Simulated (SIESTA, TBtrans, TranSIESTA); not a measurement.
# Transport through 3 layers of Au in Ir(100), on the host's in-plane sites, part 2 of 4

Aim: the current through 3 layers of Au in Ir(100), on the host's in-plane sites as the bias grows, with the potential solved under bias. The current runs along the third cell vector; the first and last atoms are layers of the leads.

SIESTA 5.4.2, TranSIESTA 5.4.2 and TBtrans 5.4.2; LDA, numerical atomic orbitals (DZP), PseudoDojo norm-conserving files converted to PSML; Green functions with half-infinite leads (the session's first sound run).

So far. Step 2 (The electrode): SIESTA lists orbital radii in bohr. The longest on the lead's atoms, 5.78 bohr, is 3.06 Å, so two such orbitals overlap up to 6.12 Å; the nearest atoms of layers two apart are 9.87 Å apart. The projectors of the pseudopotentials let the Hamiltonian reach a little farther than the overlap. Step 3 (Self-consistent junction, 0 V): The open region is not held to a fixed charge; it ends 8.4e-4 electron over neutrality, which is small.

### 4. Transmission at zero bias

This step: LDA, numerical atomic orbitals (DZP), PseudoDojo norm-conserving files converted to PSML; open system by non-equilibrium Green functions (TBtrans 5.4.2).

T(E) comes from the Green function of the saved Hamiltonian with both leads attached, energy by energy.

Input file TBT.fdf:

```
TS.Voltage 0 eV
%block TBT.k
  18 0 0 0.0
  0 18 0 0.0
  0 0 1 0.0
%endblock TBT.k
%block TBT.Contour.line
  from -1.02 eV to 1.02 eV
  delta 0.04 eV
  method mid-rule
%endblock TBT.Contour.line
TBT.T.Bulk true
TBT.DOS.Gf true
TBT.T.Eig 0
TBT.Elecs.Eta 0.0001 eV
%include DEV.fdf
```

Launch:

```bash
$ OMP_NUM_THREADS=1 mpirun -n 4 tbtrans TBT.fdf > main.tbt0.out
```

Log:

```text
[set-up: chosen lines alone; mixer, timer, moment and ruler lines and repeats of a warning are left out throughout]
                           *  WELCOME TO TBtrans  *
reinit: Reading from file TBT.fdf
reinit: System Label: DEV
tbt: Number of transport k-points = 164
tbt: Electronic temperature (reference)             =  300.0000 K
tbt: No applied bias
tbt:           >> Electrodes <<
tbt: >> Left
tbt:   Chemical shift                               =    0.000000 eV
tbt:   Electronic temperature                       =  300.000000 K
tbt:   Electrode self-energy imaginary Eta          =  0.1000E-03 eV
tbt: >> Right
tbt:   Chemical shift                               =    0.000000 eV
tbt:   Electronic temperature                       =  300.000000 K
tbt:   Electrode self-energy imaginary Eta          =  0.1000E-03 eV
ts:              >> TBtrans contour <<
 Left principal cell is perfect!
 Right principal cell is perfect!
Region (8): [A]-device
  [ 5 -- 12 ]
  [ 1 -- 4 ]
  [ 5 -- 7 ]
  [ 13 -- 16 ]
  [ 9 -- 12 ]
Region (3): [TRI] device region
tbt: [memory] sum of electrode and sparse: 8.659 MB
tbt: Estimated file size of DEV.TBT.nc: 9.804 MB
[...]
Currents (ensure entire Fermi function window):
Left -> Right, V [V] / I [A]:  0.00000     V /  0.00000     A
Left -> Right, V [V] / P [W]:  0.00000     V /  0.00000     W
```

Elapsed: 66 s, on 4 MPI ranks of Intel Xeon 6975P-C (Granite Rapids), shared host; peak memory 0.22 GiB.

This step gave:

```yaml
transmission_at_the_fermi_level: 0.5281
open_channels_of_the_lead: 2.048
conductance: 0.5134 G₀
conductance_per_area: 5.31e14 S/m²
```

One spin. The transmission by energy, zero at the Fermi level:

energy (eV), transmission and a bar from the least value:
```
   -1.000      0.386 
   -0.920      0.388 
   -0.800      0.448 #######
   -0.720      0.460 ########
   -0.680      0.483 ###########
   -0.600      0.406 ##
   -0.520      0.399 #
   -0.440      0.395 #
   -0.320      0.433 #####
   -0.240      0.469 #########
   -0.160      0.492 ############
   -0.040      0.481 ##########
    0.000      0.528 ###############
    0.040      0.532 ################
    0.160      0.533 ################
    0.240      0.598 #######################
    0.320      0.598 #######################
    0.440      0.628 ##########################
    0.480      0.633 ###########################
    0.520      0.615 #########################
    0.600      0.616 #########################
    0.680      0.662 ##############################
    0.720      0.659 ##############################
    0.800      0.626 ##########################
    0.920      0.637 ###########################
    1.000      0.639 ###########################
```

At the mean Fermi level; k in fractions of b1, b2. Transmission by k, the first 40 of 164 rows:

```tsv
k1	k2	weight	t
-0.4444	0	0.006173	4.53e-5
-0.3889	0	0.006173	3.74e-5
-0.3333	0	0.006173	0.5801
-0.2778	0	0.006173	0.8635
-0.2222	0	0.006173	0.9763
-0.1667	0	0.006173	0.9344
-0.1111	0	0.006173	0.5056
-0.05556	0	0.006173	0.5102
0	0	0.003086	0.4987
0.5	0	0.003086	4.96e-5
-0.4444	0.05556	0.006173	0.07447
-0.3889	0.05556	0.006173	0.5424
-0.3333	0.05556	0.006173	0.52
-0.2778	0.05556	0.006173	0.84
-0.2222	0.05556	0.006173	0.9654
-0.1667	0.05556	0.006173	0.9312
-0.1111	0.05556	0.006173	0.6941
-0.05556	0.05556	0.006173	0.2851
0	0.05556	0.006173	0.5102
0.05556	0.05556	0.006173	0.2851
0.1111	0.05556	0.006173	0.6941
0.1667	0.05556	0.006173	0.9312
0.2222	0.05556	0.006173	0.9654
0.2778	0.05556	0.006173	0.84
0.3333	0.05556	0.006173	0.52
0.3889	0.05556	0.006173	0.5424
0.4444	0.05556	0.006173	0.07447
0.5	0.05556	0.006173	0.07557
-0.4444	0.1111	0.006173	0.2238
-0.3889	0.1111	0.006173	0.9941
-0.3333	0.1111	0.006173	0.06318
-0.2778	0.1111	0.006173	0.8026
-0.2222	0.1111	0.006173	0.9299
-0.1667	0.1111	0.006173	0.9402
-0.1111	0.1111	0.006173	0.007593
-0.05556	0.1111	0.006173	0.6941
0	0.1111	0.006173	0.5056
0.05556	0.1111	0.006173	0.6941
0.1111	0.1111	0.006173	0.007593
0.1667	0.1111	0.006173	0.9402
```

Mulliken DOS an atom, one spin over height of the atomic layer and energy from the Fermi level.

Values in states/eV, 22 rows by 8 columns, each cell a mean:
```
0.5 0.4 0.1 0.1 0.1 0.4 0.5 0.6
0.8 0.5 0.1 0.1 0.1 0.5 0.7 0.9
0.9 0.6 0.1 0.1 0.1 0.6 0.8 1.0
1.0 0.7 0.1 0.1 0.1 0.7 0.9 1.1
0.9 0.7 0.1 0.1 0.1 0.7 0.8 0.9
0.9 0.7 0.1 0.1 0.1 0.7 0.8 0.8
0.8 0.7 0.1 0.1 0.1 0.6 0.7 0.7
0.6 0.6 0.1 0.1 0.1 0.6 0.6 0.6
0.6 0.6 0.1 0.1 0.1 0.6 0.5 0.5
0.6 0.6 0.1 0.1 0.1 0.6 0.5 0.6
0.6 0.7 0.2 0.1 0.2 0.7 0.5 0.5
0.5 0.7 0.2 0.1 0.2 0.7 0.4 0.4
0.4 0.7 0.2 0.1 0.2 0.7 0.4 0.4
0.4 0.6 0.2 0.1 0.2 0.6 0.4 0.4
0.4 0.6 0.2 0.1 0.2 0.6 0.4 0.4
0.4 0.7 0.2 0.1 0.2 0.7 0.4 0.4
0.6 0.8 0.3 0.1 0.3 0.8 0.5 0.6
0.5 0.8 0.3 0.1 0.3 0.8 0.5 0.5
0.4 0.7 0.2 0.2 0.2 0.7 0.4 0.5
0.4 0.6 0.2 0.2 0.2 0.6 0.4 0.4
0.4 0.9 0.3 0.3 0.3 0.9 0.4 0.5
1.8 5.2 3.0 2.4 3.0 5.1 1.8 1.0
```
Columns: height of the atomic layer (Å) from 8.71 to 23.7 (not evenly spaced); rows upwards: energy from the Fermi level (eV) from -1 to 1.

One spin. Open channels of the lead against energy, zero at the Fermi level:

```tsv
energy (eV)	open channels of the lead
-1.000	1.80
-0.920	1.75
-0.880	1.83
-0.800	1.79
-0.720	1.90
-0.640	1.89
-0.600	1.88
-0.520	1.96
-0.440	1.78
-0.360	1.76
-0.320	1.79
-0.240	1.81
-0.160	1.76
-0.120	1.81
-0.040	1.97
0.000	2.05
0.040	2.10
0.120	2.22
0.160	2.29
0.240	2.16
0.320	2.12
0.360	2.20
0.440	2.38
0.520	2.43
0.600	2.27
0.640	2.42
0.720	2.42
0.800	2.11
0.880	1.88
0.920	1.68
1.000	1.41
```

One spin; device region. Table of density of states, device by energy, zero at the Fermi level; read off at these points:

```tsv
energy (eV)	density of states, device (states/eV)
-1.000	3.18
-0.960	49.9
-0.920	3.73
-0.880	4.58
-0.800	2.98
-0.720	3.21
-0.640	3.48
-0.600	3.86
-0.520	4.42
-0.440	3.16
-0.360	2.92
-0.320	2.79
-0.240	2.75
-0.160	3.05
-0.120	2.91
-0.040	2.91
0.000	3.79
0.040	3.31
0.120	3.15
0.160	3.31
0.240	3.13
0.320	3.20
0.360	3.61
0.440	3.96
0.520	4.31
0.600	4.22
0.640	4.46
0.720	4.92
0.800	4.10
0.880	3.87
0.920	3.06
1.000	2.42
```

The conductance is 0.513 G0. By hand: With G0 = 2e²/h = 77.48 µS, G = 0.513 × 77.48 µS = 39.8 µS, a resistance of 25.1 kΩ a cell. Per area that is a resistance of 0.00188 Ω µm², or 1.41 fΩ m² once the contact resistance of the lead's 2.042 channels (thermal mean) is taken off.

### 5. The open system under bias, bias 0.1 V

This step: LDA, numerical atomic orbitals (DZP), PseudoDojo norm-conserving files converted to PSML; open system by non-equilibrium Green functions (TranSIESTA 5.4.2).

The lower lead's level is set to +0.05 eV and the upper one's to -0.05 eV. The run starts from the density of the voltage before, since a large jump in bias often fails to converge.

Input file DEV.fdf:

```
SystemLabel DEV
NumberOfAtoms 16
NumberOfSpecies 2
%block ChemicalSpeciesLabel
  1 77 Ir
  2 79 Au
%endblock ChemicalSpeciesLabel
LatticeConstant 1.0 Ang
%block LatticeVectors
  2.736503 0.000000 0.000000
  0.000000 2.736503 0.000000
  0.000000 0.000000 32.417355
%endblock LatticeVectors
AtomicCoordinatesFormat Ang
%block AtomicCoordinatesAndAtomicSpecies
  0.000000 0.000000 0.967500 1
  1.368252 1.368252 2.902500 1
  0.000000 0.000000 4.837500 1
  1.368252 1.368252 6.772500 1
  0.000000 0.000000 8.707500 1
  1.368252 1.368252 10.642500 1
  0.000000 0.000000 12.820393 2
  1.368252 1.368252 15.241178 2
  0.000000 0.000000 17.661963 2
  1.368252 1.368252 19.839855 1
  0.000000 0.000000 21.774855 1
  1.368252 1.368252 23.709855 1
  0.000000 0.000000 25.644855 1
  1.368252 1.368252 27.579855 1
  0.000000 0.000000 29.514855 1
  1.368252 1.368252 31.449855 1
%endblock AtomicCoordinatesAndAtomicSpecies
XC.Functional LDA
XC.Authors PW92
PAO.BasisSize DZP
PAO.EnergyShift 0.01 Ry
PAO.SplitNorm 0.15
Mesh.Cutoff 300 Ry
ElectronicTemperature 300 K
Spin non-polarized
MaxSCFIterations 120
SCF.MustConverge true
SCF.DM.Tolerance 0.002
SCF.H.Tolerance 0.03 eV
TS.SCF.DM.Tolerance 0.0001
TS.SCF.H.Tolerance 3.675e-04 Ry
SCF.Mixer.Method Pulay
SCF.Mixer.Weight 0.05
SCF.Mixer.History 4
WriteMullikenPop 1
%block kgrid.MonkhorstPack
  10 0 0 0.0
  0 10 0 0.0
  0 0 2 0.0
%endblock kgrid.MonkhorstPack
%block TS.Elecs
  Left
  Right
%endblock TS.Elecs
%block TS.Elec.Left
  HS ELEC.TSHS
  DM-init bulk
  chemical-potential Left
  semi-inf-direction -A3
  electrode-position 1
  bulk true
  Eta 0.0001 eV
  Out-of-core true
  tbt.Out-of-core false
%endblock TS.Elec.Left
%block TS.Elec.Right
  HS ELEC.TSHS
  DM-init bulk
  chemical-potential Right
  semi-inf-direction +A3
  electrode-position end -1
  bulk true
  Eta 0.0001 eV
  Out-of-core true
  tbt.Out-of-core false
%endblock TS.Elec.Right
%block TS.ChemPots
  Left
  Right
%endblock TS.ChemPots
%block TS.ChemPot.Left
  mu V/2
  contour.eq
    begin
      C-Left
      T-Left
    end
%endblock TS.ChemPot.Left
%block TS.Contour.C-Left
  part circle
  from -130.0 eV + V/2 to -10 kT + V/2
  points 40
  method g-legendre
%endblock TS.Contour.C-Left
%block TS.Contour.T-Left
  part tail
  from prev to inf
  points 10
  method g-fermi
%endblock TS.Contour.T-Left
%block TS.ChemPot.Right
  mu -V/2
  contour.eq
    begin
      C-Right
      T-Right
    end
%endblock TS.ChemPot.Right
%block TS.Contour.C-Right
  part circle
  from -130.0 eV - V/2 to -10 kT - V/2
  points 40
  method g-legendre
%endblock TS.Contour.C-Right
%block TS.Contour.T-Right
  part tail
  from prev to inf
  points 10
  method g-fermi
%endblock TS.Contour.T-Right
TS.Elecs.Neglect.Principal true
TS.Contours.Eq.Pole 2.5 eV
%block TS.Contours.nEq
  neq
%endblock TS.Contours.nEq
%block TS.Contour.nEq.neq
  part line
  from -|V|/2 - 5 kT to |V|/2 + 5 kT
  delta 0.02 eV
  method mid-rule
%endblock TS.Contour.nEq.neq
Diag.ParallelOverK true
SaveElectrostaticPotential true
DM.UseSaveDM true
SolutionMethod transiesta
TS.Voltage 0.1 eV
TS.SCF.dQ.Converge false
TS.Contours.nEq.Eta 0.005 eV
```

Launch:

```bash
$ OMP_NUM_THREADS=1 mpirun -n 4 siesta DEV.fdf > main.scf0.1.out
```

Log:

```text
[set-up: chosen lines alone; mixer, timer, moment and ruler lines and repeats of a warning are left out throughout]
                           *  WELCOME TO SIESTA  *
reinit: Reading from file DEV.fdf
reinit: System Label: DEV
Semicore shell(s) with  8 electrons included in the valence for Ir
Semicore shell(s) with  8 electrons included in the valence for Au
# WARNING: This information might be incomplete!
siesta: System type = bulk
initatomlists: Number of atoms, orbitals, and projectors:     16   304   491
redata: Spin configuration                          = none
redata: Mesh Cutoff                                 =   300.0000 Ry
redata: Max. number of SCF Iter                     =      120
Total number of electrons:   278.000000
siesta: k-grid: Number of k-points = 116
Electrode: Left has very few k-points in the semi-infinite direction, at least 20 is recommended.
ts: Voltage                                         =    0.1000 Volts
ts: Electronic temperature                          =  300.000000 K
ts: Solution method                                 =    BTD
ts:           >> Electrodes <<
ts: >> Left
ts:   Semi-infinite direction for electrode         = negative wrt. E3
ts:   Chemical shift                                =    0.050000 eV
ts:   Electronic temperature                        =  300.000000 K
ts:   Bulk H, S in electrode region                 =    T
ts: >> Right
ts:   Semi-infinite direction for electrode         = positive wrt. E3
ts:   Chemical shift                                =   -0.050000 eV
ts:   Electronic temperature                        =  300.000000 K
ts:   Bulk H, S in electrode region                 =    T
ts:            >> Residual contour <<
ts:    Number of poles                              =   16
ts:    Number of poles                              =   16
ts:          >> Equilibrium contour <<
ts:         >> non-Equilibrium contour <<
 Left principal cell is perfect!
 Right principal cell is perfect!
Attempting to read DM, EDM from TSDE file... Succeeded...
                     *  WELCOME TO TRANSIESTA  *
InitMesh: MESH = 30 x 30 x 360 = 324000
InitMesh: Mesh cutoff (required, used) =   300.000   332.164 Ry
[...]
transiesta: Charge distribution, target =    278.00000
Total charge                  [Q]  :    278.00117
Device                        [D]  :    141.19737
Left                          [E1] :    67.19967
Left                 / device [C1] :     0.80830
Right                         [E2] :    67.19967
Right                / device [C2] :     0.79583
Other                         [O]  :      0.80033
Excess charge                [dQ]  :  1.17127E-03
ts-q:         D        E1        C1        E2        C2         dQ
ts-q:   141.138    67.200     0.831    67.200     0.753 -0.779E-01
[...]
iscf     Eharris(eV)        E_KS(eV)     FreeEng(eV)     dDmax    Ef(eV) dHmax(eV)
ts-scf:    1   -60936.072959   -60937.669888   -60937.669888  0.024212 -1.895135  7.929671
ts-q:   142.198    67.200     0.428    67.200     1.017  0.843E+00
ts-scf:    2   -60619.531186   -60842.681598   -60842.681598  0.233770 -1.895135113.257465
ts-q:   141.259    67.200     0.834    67.200     0.803  0.955E-01
ts-scf:    3   -60936.912378   -60939.240105   -60939.240105  0.235553 -1.895135  3.840394
ts-q:   141.182    67.200     0.817    67.200     0.797 -0.316E-02
ts-scf:    4   -60938.122126   -60938.750496   -60938.750496  0.009383 -1.895135  1.266306
ts-q:   141.190    67.200     0.814    67.200     0.793 -0.291E-02
ts-scf:    5   -60938.505834   -60938.629826   -60938.629826  0.002221 -1.895135  0.647783
ts-q:   141.200    67.200     0.812    67.200     0.794  0.591E-02
ts-scf:    6   -60938.590631   -60938.609694   -60938.609694  0.001670 -1.895135  0.212617
ts-q:   141.196    67.200     0.810    67.200     0.794  0.717E-03
ts-scf:    7   -60938.550700   -60938.581584   -60938.581584  0.000626 -1.895135  0.033967
ts-q:   141.196    67.200     0.810    67.200     0.795  0.617E-03
ts-scf:    8   -60938.581946   -60938.581794   -60938.581794  0.000227 -1.895135  0.032460
ts-q:   141.196    67.200     0.810    67.200     0.795  0.804E-03
ts-scf:    9   -60938.583609   -60938.582657   -60938.582657  0.000056 -1.895135  0.019461
ts-q:   141.197    67.200     0.810    67.200     0.795  0.626E-03
ts-scf:   10   -60938.573389   -60938.578068   -60938.578068  0.000089 -1.895135  0.025361
ts-q:   141.197    67.200     0.810    67.200     0.795  0.123E-02
ts-scf:   11   -60938.589784   -60938.583778   -60938.583778  0.000085 -1.895135  0.025236
ts-q:   141.197    67.200     0.810    67.200     0.795  0.677E-03
[... further lines left out ...]
ts-q:   141.197    67.200     0.810    67.200     0.795  0.907E-03
ts-scf:   23   -60938.589123   -60938.581098   -60938.581098  0.000192 -1.895135  0.016614
ts-q:   141.197    67.200     0.810    67.200     0.795  0.135E-02
ts-scf:   24   -60938.590557   -60938.585722   -60938.585722  0.000108 -1.895135  0.013796
ts-q:   141.197    67.200     0.810    67.200     0.795  0.762E-03
ts-scf:   25   -60938.574502   -60938.580258   -60938.580258  0.000125 -1.895135  0.014537
ts-q:   141.196    67.200     0.810    67.200     0.795  0.485E-03
ts-scf:   26   -60938.574901   -60938.577654   -60938.577654  0.000137 -1.895135  0.013491
ts-q:   141.197    67.200     0.810    67.200     0.795  0.932E-03
ts-scf:   27   -60938.583663   -60938.580548   -60938.580548  0.000093 -1.895135  0.008728
ts-q:   141.196    67.200     0.810    67.200     0.795 -0.303E-03
ts-scf:   28   -60938.573271   -60938.577275   -60938.577275  0.000151 -1.895135  0.092801
ts-q:   141.197    67.200     0.810    67.200     0.795  0.107E-02
ts-scf:   29   -60938.591196   -60938.583906   -60938.583906  0.000154 -1.895135  0.010195
ts-q:   141.197    67.200     0.810    67.200     0.795  0.102E-02
ts-scf:   30   -60938.580057   -60938.581995   -60938.581995  0.000043 -1.895135  0.009163
ts-q:   141.197    67.200     0.810    67.200     0.795  0.534E-03
ts-scf:   31   -60938.574143   -60938.578189   -60938.578189  0.000074 -1.895135  0.017347
ts-q:   141.197    67.200     0.810    67.200     0.795  0.809E-03
ts-scf:   32   -60938.584274   -60938.581164   -60938.581164  0.000044 -1.895135  0.006083
ts-q:   141.197    67.200     0.810    67.200     0.795  0.586E-03
ts-scf:   33   -60938.578529   -60938.579907   -60938.579907  0.000070 -1.895135  0.009932
ts-q:   141.197    67.200     0.810    67.200     0.795  0.781E-03
ts-scf:   34   -60938.581870   -60938.580837   -60938.580837  0.000058 -1.895135  0.004719
SCF Convergence by DM+H criterion
max |DM_out - DM_in|         :     0.0000579160
max |H_out - H_in|      (eV) :     0.0047189000
     Q(TS) - Q(dev)          :     0.0007814728
SCF cycle converged after 34 iterations
[...]
siesta: E_KS(eV) =           -52691.9436
[...]
Max    0.715033    constrained
[...]
Max    0.715033    constrained
[...]
transiesta: Charge distribution, target =    278.00000
Total charge                  [Q]  :    278.00078
Device                        [D]  :    141.19666
Left                          [E1] :    67.19967
Left                 / device [C1] :     0.80959
Right                         [E2] :    67.19967
Right                / device [C2] :     0.79486
Other                         [O]  :      0.80033
Excess charge                [dQ]  :  7.81473E-04
[...]
siesta: Final energy (eV):
siesta:  Band Struct. =   -9074.384885
siesta:       Kinetic =   14815.210863
siesta:       Hartree =    8191.087062
siesta:         Edftu =       0.000000
siesta:       Eso     =       0.000000
siesta:    Ext. field =       0.000000
siesta:         Exch. =   -8789.544035
siesta:         Corr. =    -786.050615
siesta:     Bulk bias =       0.000000
siesta:   Exch.-corr. =   -9575.594650
siesta:  Ion-electron =  -33256.559557
siesta:       Ion-ion =  -32866.087301
siesta:       Ekinion =       0.000000
siesta: D3 dispersion =       0.000000
siesta:         Total =  -52691.943581
ts:         E-dN  =      -0.506065
ts:     Band Stru =   -4650.759174
ts:       Kinetic =    7843.535646
ts:      Ion-elec =  -34531.521596
ts:         Total =  -60938.580837
siesta:         Fermi =      -1.895135
siesta: Atomic forces (eV/Ang):
siesta:      1    0.000004    0.000004   -0.016854
siesta:      2   -0.000002   -0.000002    0.007628
siesta:      3   -0.000018   -0.000869   -0.026002
siesta:      4    0.000063   -0.005265    0.123687
siesta:      5   -0.000773    0.008720    0.617886
siesta:      6    0.001337   -0.014366   -0.522419
siesta:      7    0.000314    0.001476    0.216059
siesta:      8   -0.000026   -0.001430    0.000563
siesta:      9   -0.000161   -0.002272   -0.228302
siesta:     10   -0.001483    0.011412    0.534298
siesta:     11    0.000431    0.002875   -0.715033
siesta:     12    0.000877   -0.008938   -0.141088
siesta:     13   -0.000549    0.007763    0.181579
siesta:     14    0.000009    0.000909   -0.056006
siesta:     15    0.000004    0.000004   -0.007599
siesta:     16   -0.000002   -0.000002   -0.009679
siesta: ----------------------------------------
siesta:    Tot    0.000025    0.000018   -0.041282
[...]
WARNING: BASIS_ENTHALPY and BASIS_HARRIS_ENTHALPY files are deprecated. They will be removed in future releases.
[...]
Mulliken Atomic Populations:
Atom #   charge [q] valence [e]  Species
     1     0.000000   17.000000  Ir
     2    -0.000000   17.000000  Ir
     3     0.000770   16.999230  Ir
     4    -0.005401   17.005401  Ir
     5    -0.017358   17.017358  Ir
     6     0.109717   16.890283  Ir
     7    -0.087241   19.087241  Au
     8    -0.001793   19.001793  Au
     9    -0.086882   19.086882  Au
    10     0.110111   16.889889  Ir
    11    -0.014207   17.014207  Ir
    12    -0.011230   17.011230  Ir
    13     0.002971   16.997029  Ir
    14    -0.000238   17.000238  Ir
    15     0.000000   17.000000  Ir
    16    -0.000000   17.000000  Ir
--------------------
 Total    -0.000781
[...]
Job completed
Job completed
```

Wall time 4.9 min (4 MPI ranks); peak memory 0.87 GiB.

This step gave:

| Quantity | Value |
| --- | --- |
| excess charge of the open region | 7.81e-4 e |

Electrostatic, planar mean. Table of potential energy less that at 0 V, bias 0.1 V by z:

```tsv
z (Å)	potential energy less that at 0 V, bias 0.1 V (eV)
0	0.0500
2	0.0494
4	0.0487
6	0.0477
8	0.0452
10	0.0307
12	0.0188
14	0.00279
16	-0.00587
18	-0.0206
20	-0.0309
22	-0.0350
24	-0.0348
26	-0.0498
28	-0.0496
30	-0.0498
32	-0.0502
```

The open region is not held to a fixed charge; it ends 7.8e-4 electron over neutrality, which is small. Over a third of the bias falls in the electrode layers or within 2 Å of them; a longer scattering region was not tried.

(Part 2 of 4 ends here.)

[Logs are printed without paths, hosts, clocks, repeated set-up lines and the standing remarks that a program may print on its own settings, such as how far it seeks lower states.]

[Hosts, paths, dates, database ids (printed as entryN), source tags and the programs' standing remarks are cut or masked in the printed files.]

[The hand estimate by Mott's formula is printed only where it lies within 25 % of the full integral.]
